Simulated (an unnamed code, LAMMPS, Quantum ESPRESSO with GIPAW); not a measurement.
# Si3Al4Sr2K4O16: from melt to NMR spectrum, part 2 of 3

LAMMPS, the unnamed code and Quantum ESPRESSO with GIPAW; PBE.

So far: Melt and quench; Relaxing the model.

## (3) Electric field gradients

Nuclei with spin above ½ feel the field gradient, which sets the width and offset of their lines. It is a ground-state property, so one SCF run gives it.

This step: DFT, PBE, plane waves, default PAW files, scalar-relativistic, field gradients, on the relaxed atoms.

Input file input.yaml:

```yaml
crystal:
  lattice:
    - [7.71201878, 0.0, 0.0]
    - [0.0, 7.71201878, 0.0]
    - [0.0, 0.0, 7.71201878]
  atoms:
    - { symbol: Si, position: [0.24698978, 0.71688758, 0.07182801] }
    - { symbol: Si, position: [0.48360794, 0.04653937, 0.08609307] }
[... 21 atom lines left out ...]
    - { symbol: O, position: [0.30625052, 0.91759472, 0.10833638] }
    - { symbol: O, position: [-0.00512523, 0.38147899, 0.4542105] }
    - { symbol: O, position: [0.87431709, 0.89196391, 0.80131279] }
    - { symbol: O, position: [0.19853688, 0.00958991, 0.71303798] }
    - { symbol: O, position: [0.0740751, 0.73294099, 0.5539752] }
    - { symbol: O, position: [0.39898152, 0.23550581, 0.14491253] }
  symmetry: { detect: false }
kpoints:
  mp_grid: { grid: [2, 2, 2] }
scf:
  occupations: { method: fixed }
hamiltonian:
  xc: pbe
  pseudopotentials: { kind: paw, frozen_core: stored }
output:
  forces: true
  stress: true
  efg:
    quadrupole_moments_barn: { Al: 0.1466, Sr: 0.305, K: 0.0603, O: -0.02558 }
```

Launch:

```sh
$ dft run input.yaml --threads 2 --pin off --max-ram 5120MiB --backend cpu --events-out ev --progress --plain --runs-dir out
```

The program printed:

```text
[... set-up, SCF cycles and energies left out ...]
--- PAW observables at the nuclei: V_zz in 10²¹ V/m², potentials from the cell's mean, atoms counted from 1 ---
  atom   1  Si V_zz =    -1.558496   η = 0.8797   by run symmetry: not_imposed
            electrostatic potential = -1355.515876 V   contact ρ = none
  atom   2  Si V_zz =    +2.872161   η = 0.5467   by run symmetry: not_imposed
            electrostatic potential = -1356.298154 V   contact ρ = none
  atom   3  Si V_zz =    +4.144400   η = 0.8648   by run symmetry: not_imposed
            electrostatic potential = -1356.611908 V   contact ρ = none
  atom   4  Al V_zz =    -1.876637   η = 0.7174   by run symmetry: not_imposed   C_q = -6.6523 MHz
            electrostatic potential = -1227.503619 V   contact ρ = none
  atom   5  Al V_zz =    +2.001903   η = 0.6417   by run symmetry: not_imposed   C_q = +7.0963 MHz
            electrostatic potential = -1227.664887 V   contact ρ = none
  atom   6  Al V_zz =    -3.113483   η = 0.8165   by run symmetry: not_imposed   C_q = -11.0366 MHz
            electrostatic potential = -1228.159599 V   contact ρ = none
  atom   7  Al V_zz =    +1.664795   η = 0.3147   by run symmetry: not_imposed   C_q = +5.9013 MHz
            electrostatic potential = -1227.323512 V   contact ρ = none
  atom   8  Sr V_zz =   +10.205466   η = 0.9082   by run symmetry: not_imposed   C_q = +75.2640 MHz
            electrostatic potential = -5506.151667 V   contact ρ = none
  atom   9  Sr V_zz =    +9.383115   η = 0.4806   by run symmetry: not_imposed   C_q = +69.1992 MHz
            electrostatic potential = -5505.984771 V   contact ρ = none
  atom  10  K  V_zz =    -5.792194   η = 0.4835   by run symmetry: not_imposed   C_q = -8.4453 MHz
            electrostatic potential = -2065.019207 V   contact ρ = none
  atom  11  K  V_zz =    -3.819776   η = 0.8793   by run symmetry: not_imposed   C_q = -5.5694 MHz
            electrostatic potential = -2065.192755 V   contact ρ = none
  atom  12  K  V_zz =    -4.948338   η = 0.7975   by run symmetry: not_imposed   C_q = -7.2149 MHz
            electrostatic potential = -2064.909408 V   contact ρ = none
  atom  13  K  V_zz =    +2.386156   η = 0.9766   by run symmetry: not_imposed   C_q = +3.4791 MHz
            electrostatic potential = -2065.057273 V   contact ρ = none
  atom  14  O  V_zz =    +6.715004   η = 0.2878   by run symmetry: not_imposed   C_q = -4.1534 MHz
            electrostatic potential = -620.729812 V   contact ρ = none
  atom  15  O  V_zz =    +7.812131   η = 0.4295   by run symmetry: not_imposed   C_q = -4.8320 MHz
            electrostatic potential = -619.511008 V   contact ρ = none
  atom  16  O  V_zz =    +3.619623   η = 0.9322   by run symmetry: not_imposed   C_q = -2.2388 MHz
            electrostatic potential = -621.252899 V   contact ρ = none
  atom  17  O  V_zz =    +6.479304   η = 0.6565   by run symmetry: not_imposed   C_q = -4.0076 MHz
            electrostatic potential = -619.877195 V   contact ρ = none
  atom  18  O  V_zz =    +4.692127   η = 0.0838   by run symmetry: not_imposed   C_q = -2.9022 MHz
            electrostatic potential = -621.269389 V   contact ρ = none
  atom  19  O  V_zz =    +3.251785   η = 0.1447   by run symmetry: not_imposed   C_q = -2.0113 MHz
            electrostatic potential = -621.556958 V   contact ρ = none
  atom  20  O  V_zz =    +2.419400   η = 0.2129   by run symmetry: not_imposed   C_q = -1.4965 MHz
            electrostatic potential = -622.140247 V   contact ρ = none
  atom  21  O  V_zz =    +3.329116   η = 0.4201   by run symmetry: not_imposed   C_q = -2.0591 MHz
            electrostatic potential = -621.013629 V   contact ρ = none
  atom  22  O  V_zz =    +3.828445   η = 0.2793   by run symmetry: not_imposed   C_q = -2.3680 MHz
            electrostatic potential = -620.772841 V   contact ρ = none
  atom  23  O  V_zz =    +5.671747   η = 0.4456   by run symmetry: not_imposed   C_q = -3.5081 MHz
            electrostatic potential = -619.996300 V   contact ρ = none
  atom  24  O  V_zz =    +9.080834   η = 0.3317   by run symmetry: not_imposed   C_q = -5.6167 MHz
            electrostatic potential = -619.705614 V   contact ρ = none
  atom  25  O  V_zz =    +2.825063   η = 0.8473   by run symmetry: not_imposed   C_q = -1.7474 MHz
            electrostatic potential = -621.222853 V   contact ρ = none
  atom  26  O  V_zz =    +5.946481   η = 0.4370   by run symmetry: not_imposed   C_q = -3.6780 MHz
            electrostatic potential = -620.416950 V   contact ρ = none
  atom  27  O  V_zz =    +4.197902   η = 0.3565   by run symmetry: not_imposed   C_q = -2.5965 MHz
            electrostatic potential = -621.922617 V   contact ρ = none
  atom  28  O  V_zz =    +7.448903   η = 0.3048   by run symmetry: not_imposed   C_q = -4.6073 MHz
            electrostatic potential = -620.558183 V   contact ρ = none
  atom  29  O  V_zz =    +6.925896   η = 0.2040   by run symmetry: not_imposed   C_q = -4.2838 MHz
            electrostatic potential = -620.447184 V   contact ρ = none
```

Run time: 16 s. Hardware: 2 threads of Intel Xeon at 2.30GHz, shared host; peak memory 1.1 GiB.

The largest coupling is 75.3 MHz, on Sr8 (Sr[5]).

## (4) Ground state in pw.x

The magnetic response is built on the occupied wave functions of its own program, converged tightly since errors pass straight into the currents. One k-point at (¼, ¼, ¼) stands for the zone, which converges faster than Γ at the same cost.

A patched development version of Quantum ESPRESSO. The PAW files were made with ld1.x from the pslibrary 1.0.0 recipes, with GIPAW reconstruction switched on.

Input file scf.in:

```
&control
  calculation = 'scf'
  prefix = 'x'
  outdir = './tmp/'
  pseudo_dir = './'
/
&system
  ibrav = 0
  nat = 29
  ntyp = 5
  ecutwfc = 50
  ecutrho = 330
  nbnd = 88
  nosym = .true.
/
&electrons
  conv_thr = 1.0d-09
  mixing_beta = 0.7
  electron_maxstep = 100
/
ATOMIC_SPECIES
  Si 28.085 Si.pbe-n-kjpaw_psl.1.0.0-gipaw.UPF
  Al 26.982 Al.pbe-n-kjpaw_psl.1.0.0-gipaw.UPF
  Sr 87.620 Sr.pbe-spn-kjpaw_psl.1.0.0-gipaw.UPF
  K 39.098 K.pbe-spn-kjpaw_psl.1.0.0-gipaw.UPF
  O 15.999 O.pbe-n-kjpaw_psl.1.0.0-gipaw.UPF
CELL_PARAMETERS angstrom
  7.71201878 -0.00000000 -0.00000000
  -0.00000000 7.71201878 -0.00000000
  -0.00000000 -0.00000000 7.71201878
ATOMIC_POSITIONS crystal
  Si 0.24698978 0.71688758 0.07182801
  Si 0.48360794 0.04653937 0.08609307
  Si 0.07250577 0.84953856 0.73220649
  Al 0.76668411 0.10416601 0.80498275
  Al 0.12871524 0.55865852 0.41638034
  Al 0.77344768 0.38630574 0.52589737
  Al 0.46574960 0.43589945 0.23989183
  Sr 0.89317680 0.16373894 0.23431808
  Sr 0.80702061 0.56662353 0.95919686
  K 0.75819642 0.78648640 0.44674073
  K 0.40392476 0.12965945 0.49447766
  K 0.44598354 0.72602464 0.69477670
  K 0.20623943 0.30876055 0.84015844
  O 0.55250726 0.04881702 0.88500273
  O 0.14955340 0.69997716 0.87955815
  O 0.73736060 0.16538730 0.58426272
  O 0.42086222 0.59180338 0.06889992
  O 0.63489593 0.98536113 0.21748974
  O 0.87155516 0.25487591 0.94358887
  O 0.71100064 0.53764497 0.67765864
  O 0.34581377 0.49356137 0.42471045
  O 0.68557464 0.42415629 0.30255259
  O 0.09381383 0.64916440 0.20225748
  O 0.30625052 0.91759472 0.10833638
  O -0.00512523 0.38147899 0.45421050
  O 0.87431709 0.89196391 0.80131279
  O 0.19853688 0.00958991 0.71303798
  O 0.07407510 0.73294099 0.55397520
  O 0.39898152 0.23550581 0.14491253
K_POINTS crystal
  1
  0.25 0.25 0.25 1
```

Launch:

```sh
$ mpirun -np 4 pw.x -in scf.in > scf.out
```

The program printed:

```text
WARNING: with nosym the typed k points are used as they stand, and they do not fill a uniform mesh. If they are an irreducible set, use K_POINTS automatic, or type the whole mesh

     bravais-lattice index     =            0
     lattice parameter (alat)  =      14.5736  a.u.
     unit-cell volume          =    3095.2864 (a.u.)^3
     number of atoms/cell      =           29
     number of atomic types    =            5
     number of electrons       =       176.00
     number of Kohn-Sham states=           88
     kinetic-energy cutoff     =      50.0000  Ry
     charge density cutoff     =     330.0000  Ry
     scf convergence threshold =      1.0E-09
     mixing beta               =       0.7000
     number of iterations used =            8  plain     mixing
     Exchange-correlation= SLA-PW-PBX-PBC
                           (   1   4   3   4   0   0   0)
[...]
Si                4.00    28.08500     Si( 1.00)
     Al                3.00    26.98200     Al( 1.00)
     Sr               10.00    87.62000     Sr( 1.00)
     K                 9.00    39.09800     K ( 1.00)
     O                 6.00    15.99900     O ( 1.00)

     No symmetry found
[...]
number of k points=     1
[...]
Dense  grid:   313273 G-vectors     FFT dimensions: (  90,  90,  90)

     Smooth grid:   147829 G-vectors     FFT dimensions: (  72,  72,  72)

     Check: negative core charge=   -0.000003

     Initial potential from superposition of free atoms

     starting charge     175.8987, renormalised to     176.0000
     Starting wfcs are  140 randomized atomic wfcs

     Self-consistent Calculation

     iteration #  1     ecut=    50.00 Ry     beta= 0.70
     Davidson diagonalization with overlap
     ethr =  1.00E-02,  avg # of iterations =  2.0

     total energy              =   -1934.51871903 Ry
     estimated scf accuracy    <       9.65766723 Ry

     iteration #  2     ecut=    50.00 Ry     beta= 0.70
     Davidson diagonalization with overlap
     ethr =  5.49E-03,  avg # of iterations =  6.0

     total energy              =   -1938.89276477 Ry
     estimated scf accuracy    <      11.03887131 Ry

     iteration #  3     ecut=    50.00 Ry     beta= 0.70
     Davidson diagonalization with overlap
     ethr =  5.49E-03,  avg # of iterations =  2.0

     total energy              =   -1938.41041793 Ry
     estimated scf accuracy    <       2.43536817 Ry

     iteration #  4     ecut=    50.00 Ry     beta= 0.70
     Davidson diagonalization with overlap
     ethr =  1.38E-03,  avg # of iterations =  7.0

     total energy              =   -1940.47522549 Ry
     estimated scf accuracy    <       2.26048374 Ry

     iteration #  5     ecut=    50.00 Ry     beta= 0.70
     Davidson diagonalization with overlap
     ethr =  1.28E-03,  avg # of iterations =  2.0

     total energy              =   -1940.09994856 Ry
     estimated scf accuracy    <       0.76610853 Ry

     iteration #  6     ecut=    50.00 Ry     beta= 0.70
     Davidson diagonalization with overlap
     ethr =  4.35E-04,  avg # of iterations =  6.0

     total energy              =   -1940.53724975 Ry
     estimated scf accuracy    <       0.85759515 Ry

[...]
total energy              =   -1940.66896285 Ry
[...]
iteration # 26     ecut=    50.00 Ry     beta= 0.70
     Davidson diagonalization with overlap
     ethr =  1.11E-12,  avg # of iterations =  6.0

     total energy              =   -1940.66896285 Ry
     estimated scf accuracy    <          3.8E-09 Ry

     iteration # 27     ecut=    50.00 Ry     beta= 0.70
     Davidson diagonalization with overlap
     ethr =  1.11E-12,  avg # of iterations =  2.0

     total energy              =   -1940.66896285 Ry
     estimated scf accuracy    <          2.4E-09 Ry

     iteration # 28     ecut=    50.00 Ry     beta= 0.70
     Davidson diagonalization with overlap
     ethr =  1.11E-12,  avg # of iterations =  5.0

     End of self-consistent calculation
     [one-electron energies left out]

!    total energy              =   -1940.66896285 Ry
     total all-electron energy =    -23629.501177 Ry
     estimated scf accuracy    <          3.3E-10 Ry

     The total energy is the sum of the following terms:
     one-electron contribution =    -365.44034971 Ry
     hartree contribution      =     278.18212916 Ry
     xc contribution           =    -232.89285096 Ry
     ewald contribution        =    -616.83360074 Ry
     one-center paw contrib.   =   -1003.68429060 Ry

     convergence has been achieved in  28 iterations
[...]
JOB DONE.
```

## (5) Shieldings

Linear response to a magnetic field of long wavelength gives the induced current, and from it the shielding tensor of every atom at once.

Input file nmr.in:

```
&inputgipaw
  job = 'nmr'
  prefix = 'x'
  tmp_dir = './tmp/'
  restart_mode = 'from_scratch'
  verbosity = 'low'
  q_gipaw = 0.01
  spline_ps = .true.
  conv_threshold = 1.0d-12
  use_nmr_macroscopic_shape = .false.
  pawproj(1) = .true.
  pawproj(2) = .true.
  pawproj(3) = .true.
  pawproj(4) = .true.
  pawproj(5) = .true.
/
```

Launch:

```sh
$ mpirun -np 4 gipaw.x -in nmr.in > nmr.out
```

The program printed:

```text
[banner, memory and clock lines left out]
[a note of our patched build left out]

     Parallelizing q-star over 1 images

     IMPORTANT: XC functional enforced from input :
     Exchange-correlation= PBE
                           (   1   4   3   4   0   0   0)
     Any further DFT definition will be discarded
     Please, verify this is what you really want

     Check: negative core charge=   -0.000003
[...]
projs nearly linearly dependent: l=0  n1,n2= 1, 2  s=  0.99266918
[...]
projs nearly linearly dependent: l=0  n1,n2= 1, 2  s=  0.99585241
[...]
alpha_pv=     66.0786 eV

     spline_ps is .false., expect some extrapolation errors

     q-space interpolation up to    60.00 Rydberg

     GIPAW job: nmr
     NMR macroscopic correction: no
[...]
Computing the magnetic susceptibility     isolve=0    ethr=  0.1000E-11
     Starting from scratch
     k-point #    1 of     1      pool #  1

     End of magnetic susceptibility calculation

     f-sum rule (1st term):
          -174.3091          0.1698          0.1755
             0.1716       -174.3278          0.2117
             0.1739          0.2113       -174.3217

     f-sum rule (2nd term):
            -3.2025         -0.0023         -0.0139
            -0.0024         -3.2008          0.0038
            -0.0136          0.0035         -3.2067

     f-sum rule (should be  -177.5737):
          -177.5116          0.1675          0.1615
             0.1692       -177.5286          0.2155
             0.1603          0.2148       -177.5285

[... susceptibilities left out ...]
     Contributions to the NMR chemical shifts: -------------------------------

     Macroscopic shape contribution in ppm:                    0.00
             0.0000          0.0000          0.0000
             0.0000          0.0000          0.0000
             0.0000          0.0000          0.0000

     Core contribution in ppm:

     Atom  1  Si  pos: (  0.246990  0.716888  0.071828)  core sigma:         837.79
     Atom  2  Si  pos: (  0.483608  0.046539  0.086093)  core sigma:         837.79
     Atom  3  Si  pos: (  0.072506  0.849539  0.732206)  core sigma:         837.79
     Atom  4  Al  pos: (  0.766684  0.104166  0.804983)  core sigma:         766.76
     Atom  5  Al  pos: (  0.128715  0.558659  0.416380)  core sigma:         766.76
     Atom  6  Al  pos: (  0.773448  0.386306  0.525897)  core sigma:         766.76
     Atom  7  Al  pos: (  0.465750  0.435899  0.239892)  core sigma:         766.76
     Atom  8  Sr  pos: (  0.893177  0.163739  0.234318)  core sigma:        3441.03
     Atom  9  Sr  pos: (  0.807021  0.566624  0.959197)  core sigma:        3441.03
     Atom 10  K   pos: (  0.758196  0.786486  0.446741)  core sigma:        1193.41
     Atom 11  K   pos: (  0.403925  0.129659  0.494478)  core sigma:        1193.41
     Atom 12  K   pos: (  0.445984  0.726025  0.694777)  core sigma:        1193.41
     Atom 13  K   pos: (  0.206239  0.308761  0.840158)  core sigma:        1193.41
     Atom 14  O   pos: (  0.552507  0.048817  0.885003)  core sigma:         271.07
     Atom 15  O   pos: (  0.149553  0.699977  0.879558)  core sigma:         271.07
     Atom 16  O   pos: (  0.737361  0.165387  0.584263)  core sigma:         271.07
     Atom 17  O   pos: (  0.420862  0.591803  0.068900)  core sigma:         271.07
     Atom 18  O   pos: (  0.634896  0.985361  0.217490)  core sigma:         271.07
[...]
Atom 29  O   pos: (  0.398982  0.235506  0.144913)  core sigma:         271.07

     Bare contribution in ppm:

     Atom  1  Si  pos: (  0.246990  0.716888  0.071828)  bare sigma:         -27.44
[...]
Atom  2  Si  pos: (  0.483608  0.046539  0.086093)  bare sigma:         -27.49
[...]
Atom  3  Si  pos: (  0.072506  0.849539  0.732206)  bare sigma:         -27.23
[...]
Atom  5  Al  pos: (  0.128715  0.558659  0.416380)  Total sigma:         484.28
[...]
Al      5    anisotropy:    -42.20    eta:    0.8570
[...]
Atom  6  Al  pos: (  0.773448  0.386306  0.525897)  Total sigma:         470.14
[...]
Al      6    anisotropy:     73.11    eta:    0.6536
[...]
Atom  7  Al  pos: (  0.465750  0.435899  0.239892)  Total sigma:         479.87
[...]
Al      7    anisotropy:    -28.23    eta:    0.9248
[...]
Atom  8  Sr  pos: (  0.893177  0.163739  0.234318)  Total sigma:        2885.56
[...]
Sr      8    anisotropy:   -276.84    eta:    0.6388
[...]
Atom  9  Sr  pos: (  0.807021  0.566624  0.959197)  Total sigma:        2970.44
[...]
Sr      9    anisotropy:   -131.62    eta:    0.6204
[...]
Atom 10  K   pos: (  0.758196  0.786486  0.446741)  Total sigma:        1128.66
[...]
K      10    anisotropy:    109.71    eta:    0.5432
[...]
Atom 11  K   pos: (  0.403925  0.129659  0.494478)  Total sigma:        1142.79
[...]
K      11    anisotropy:     95.33    eta:    0.4535
[...]
Atom 12  K   pos: (  0.445984  0.726025  0.694777)  Total sigma:        1145.09
[...]
K      12    anisotropy:     98.08    eta:    0.1792
[...]
Atom 13  K   pos: (  0.206239  0.308761  0.840158)  Total sigma:        1183.01
[...]
K      13    anisotropy:    -23.03    eta:    0.9410
[...]
Atom 14  O   pos: (  0.552507  0.048817  0.885003)  Total sigma:         193.61
[...]
O      14    anisotropy:     60.29    eta:    0.4857
[...]
Atom 15  O   pos: (  0.149553  0.699977  0.879558)  Total sigma:         161.86
[...]
O      15    anisotropy:     45.08    eta:    0.8542
[...]
Atom 16  O   pos: (  0.737361  0.165387  0.584263)  Total sigma:         185.95
[...]
O      16    anisotropy:    -45.56    eta:    0.7359
[...]
Atom 17  O   pos: (  0.420862  0.591803  0.068900)  Total sigma:         192.45
[...]
O      17    anisotropy:     62.55    eta:    0.5715
[...]
Atom 18  O   pos: (  0.634896  0.985361  0.217490)  Total sigma:         107.45
[...]
O      18    anisotropy:    -67.26    eta:    0.3922
[...]
Atom 19  O   pos: (  0.871555  0.254876  0.943589)  Total sigma:          31.54
[...]
O      19    anisotropy:    135.84    eta:    0.7788
[...]
Atom 20  O   pos: (  0.711001  0.537645  0.677659)  Total sigma:          52.85
[...]
O      20    anisotropy:    124.17    eta:    0.8568
[...]
Atom 21  O   pos: (  0.345814  0.493561  0.424710)  Total sigma:         194.91
[...]
O      21    anisotropy:    -47.08    eta:    0.7658
[...]
Atom 22  O   pos: (  0.685575  0.424156  0.302553)  Total sigma:         170.80
[...]
O      22    anisotropy:    -67.79    eta:    0.5785
[...]
Atom 23  O   pos: (  0.093814  0.649164  0.202257)  Total sigma:         186.52
[...]
O      23    anisotropy:     57.33    eta:    0.5222
[...]
Atom 24  O   pos: (  0.306251  0.917595  0.108336)  Total sigma:         192.01
[...]
O      24    anisotropy:     62.84    eta:    0.4462
[...]
Atom 25  O   pos: ( -0.005125  0.381479  0.454211)  Total sigma:         161.32
[...]
O      25    anisotropy:     38.93    eta:    0.4874
[...]
Atom 26  O   pos: (  0.874317  0.891964  0.801313)  Total sigma:         181.23
[...]
O      26    anisotropy:     58.21    eta:    0.9059
[...]
Atom 27  O   pos: (  0.198537  0.009590  0.713038)  Total sigma:         138.46
[...]
O      27    anisotropy:    -61.83    eta:    0.7389
[...]
Atom 28  O   pos: (  0.074075  0.732941  0.553975)  Total sigma:         188.15
[...]
O      28    anisotropy:    -36.29    eta:    0.8640
[...]
Atom 29  O   pos: (  0.398982  0.235506  0.144913)  Total sigma:         185.43
[...]
O      29    anisotropy:     37.23    eta:    0.8697
[...]
```

This build of gipaw.x prints that it isn't audited and that its numbers are no references by themselves.

The f-sum rule, a check on cutoff and mesh, is missed by at most 0.062 electrons on its diagonal, or 0.002 an atom. Its off-diagonal terms don't vanish on a single k-point.

(Part 2 of 3 ends here.)

[Banner, clock, file and message-heading lines were taken out of the pw.x and gipaw.x logs.]

[Logs are printed without paths, hosts, clocks, repeated set-up lines and the standing remarks that a program may print on its own settings, such as how far it seeks lower states.]

[Hosts, paths, dates, database ids (printed as entryN), source tags and the programs' standing remarks are cut or masked in the printed files.]

[Where a shifted k mesh is named, it is that of the shielding runs; field gradients and relaxations by the unnamed code can have run on the unshifted mesh.]

[This study's Quantum ESPRESSO runs used a patched development version (8.0dev).]
